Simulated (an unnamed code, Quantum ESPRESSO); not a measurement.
## SiC (001), zinc blende: a film clamped to its substrate

A thin film takes the in-plane lattice of its substrate and is free along the normal. How do the free axis and the stress follow the misfit? The strained cell has c along the film normal; unstrained it is a = 3.0811 Å, b = 3.0811 Å, c = 4.3573 Å, α = 90.00°, β = 90.00°, γ = 90.00°, with 4 atoms.

Calculated with Quantum ESPRESSO 7.5, PBEsol, PseudoDojo 0.4.1 norm-conserving potentials, cutoff 1170 eV, Fermi–Dirac smearing 0.02 eV, k-mesh 9×9×6, no spin polarisation, no spin-orbit coupling.

Relaxed positions at 0 %:

```
atom       x       y       z
  Si  0.0000  0.0000  0.0000
  Si  0.5000  0.5000  0.5000
   C  0.5000  0.0000  0.7500
   C  0.0000  0.5000  0.2500
```

```csv
ε∥ (%),a (Å),c (Å),ε⊥ (%),"σ (GPa, tension positive)"
−3,2.9886,4.4453,2.020,−14.35
−1,3.0503,4.3873,0.689,−4.46
0,3.0811,4.3573,0.000,0.00
1,3.1119,4.3263,−0.712,4.15
2,3.1427,4.2945,−1.440,8.04
3,3.1735,4.2620,−2.187,11.67
```

**Question.** A film of this kind shows the reflection with d = c/4 at 2θ = 88.475° (Cu Kα1, λ = 1.5406 Å). What are its in-plane strain and stress?

Least squares with y = y0 + y1 ε + y2 ε² (ε in %) gives ε⊥ = −0.001 + (−0.7011) ε + (−0.0091) ε² and σ = −0.01 + (4.331) ε + (−0.148) ε² GPa. The linear terms put the ratio of free to applied strain at −0.701 and the biaxial modulus at 433 GPa.

Bragg's law gives c = 4λ/(2 sin θ) = 4.4166 Å, so ε⊥ = 1.363 %. Solving the quadratic for the root near zero gives ε∥ = −2.00 % and σ = −9.25 GPa. The run was made at −2 % and its stress is −9.24 GPa.

For a cubic crystal strained in (001), ε⊥/ε∥ = −R with R = 2C12/C11, the modulus is C11 + C12 − 2C12²/C11 = C11(1 + R/2 − R²/2), so C11 = 392 GPa and C12 = 137 GPa.

The negative ε² term means that the crystal stiffens in compression and softens in tension.

The same fit over all rows at other levels or in other programs gives the strain ratio = −0.706 with PBEsol (Quantum ESPRESSO, GBRV), −0.705 with LDA (Quantum ESPRESSO, GBRV) and −0.708 with PBEsol (unnamed code).

Measured cost of this study's runs, whether or not they are used above (SiC), on shared hosts:

| program | run | level | atoms | k-mesh | cutoff | hardware | runs | wall time |
| --- | --- | --- | --- | --- | --- | --- | --- | --- |
| unnamed code | cell relaxation | PBEsol | 2 | 11×11×11 | 600 eV | 8 threads of Arm Neoverse V1 | 1 | 1.6 s |
| unnamed code | cell relaxation and bands | PBEsol | 4 | 9×9×6 | 600 eV | 8 threads of Arm Neoverse V1 | 7 | 4.3 to 6.4 s each |

[Logs are printed without paths, hosts, clocks, repeated set-up lines and the standing remarks that a program may print on its own settings, such as how far it seeks lower states.]
